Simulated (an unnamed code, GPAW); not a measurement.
## MoSi2P4 monolayer: dipole along the normal against field, fitted and tested on a withheld row

System: MoSi2P4 monolayer, 4 P, 2 Si and 1 Mo in the cell. Cell as run: a = 3.457, b = 3.457, c = 25.453 Å, angles 90.0, 90.0, 120.0°, 7 atoms.

Method: unnamed-code plane waves; layer without images along its normal, relaxation of atoms and in-plane cell; induced dipole against applied field (GPAW 26.7.0 and the unnamed code). Settings shared by all rows: cutoff 400 eV. The levels nearest the Fermi level on the mesh lie 0.902 eV apart, so the slab is gapped there: the smearing puts the Fermi level inside the gap, and from either face the ionisation energy is the work function plus 0.45 eV. Both are Kohn-Sham levels on the mesh, and semilocal gaps are too small, so the affinity tends to come out too large and the ionisation energy too small. The layer's cell and atoms come from the relaxation; spin-orbit coupling and temperature are left out.

Results; the value marked ? is withheld:

```csv
field (V/Å),dipole along the normal (e·Å)
-0.2,-0.1291
-0.1,-0.0646
-0.05,-0.0323
0,0.0003
0.05,0.0323
0.1,0.0646
0.2,0.1291
0.3,?
```

Choose a law, fit it, and give the withheld dipole along the normal (field = 0.3 V/Å).

**Law.** In a weak field the induced dipole is proportional to the field, so the points should lie on a straight line whose intercept is the permanent dipole. In symbols, p = c0 + c1 F, with dipole along the normal in e·Å.

**Fit.** Least squares on 7 rows: the means are -3.9651e-18 for F and 4.2857e-5 for the value; the sums about the means are Sxx = 0.105 and Sxy = 0.06779. So c1 = Sxy/Sxx = 0.645619 and c0 = 4.2857e-5 − c1 × (-3.9651e-18) = 4.2857e-5.

```csv
field (V/Å),computed,fit,computed − fit
-0.2,-0.1291,-0.12908,-0.00002
-0.1,-0.0646,-0.06452,-0.00008
-0.05,-0.0323,-0.03224,-0.00006
0,0.0003,0.00004,0.00026
0.05,0.0323,0.03232,-0.00002
0.1,0.0646,0.06460,0.00000
0.2,0.1291,0.12917,-0.00007
```

The slope, 0.646 e Å²/V, is the response of the cell; times 14.40 eV Å it is a polarisability volume α of 9.3 Å³. Over the cell's area of 10.35 Å², 4πα/A = 11.3 Å, which in a slab model is d (1 − 1/ε).

**Prediction.** At field = 0.3 V/Å the law predicts 0.19373 e·Å. The computed value is 0.1938 e·Å, within one unit of its last digit of the prediction. The row lies beyond the fitted rows, so this is an extrapolation. The miss is of the size of the rounding of the printed values.

Wall times in the study that this comes from, which may hold more runs than are used here (GPAW, whole script, PBE, Si2MoP4, 7 atoms, k-mesh 9×9, cutoff 400 eV): 8 runs, 17 to 67 s each, on 1 thread of AMD EPYC 9R14 (Zen 4), shared host.

[Logs are printed without paths, hosts, clocks, repeated set-up lines and the standing remarks that a program may print on its own settings, such as how far it seeks lower states.]

[Hosts, paths, dates, database ids (printed as entryN), source tags and the programs' standing remarks are cut or masked in the printed files.]
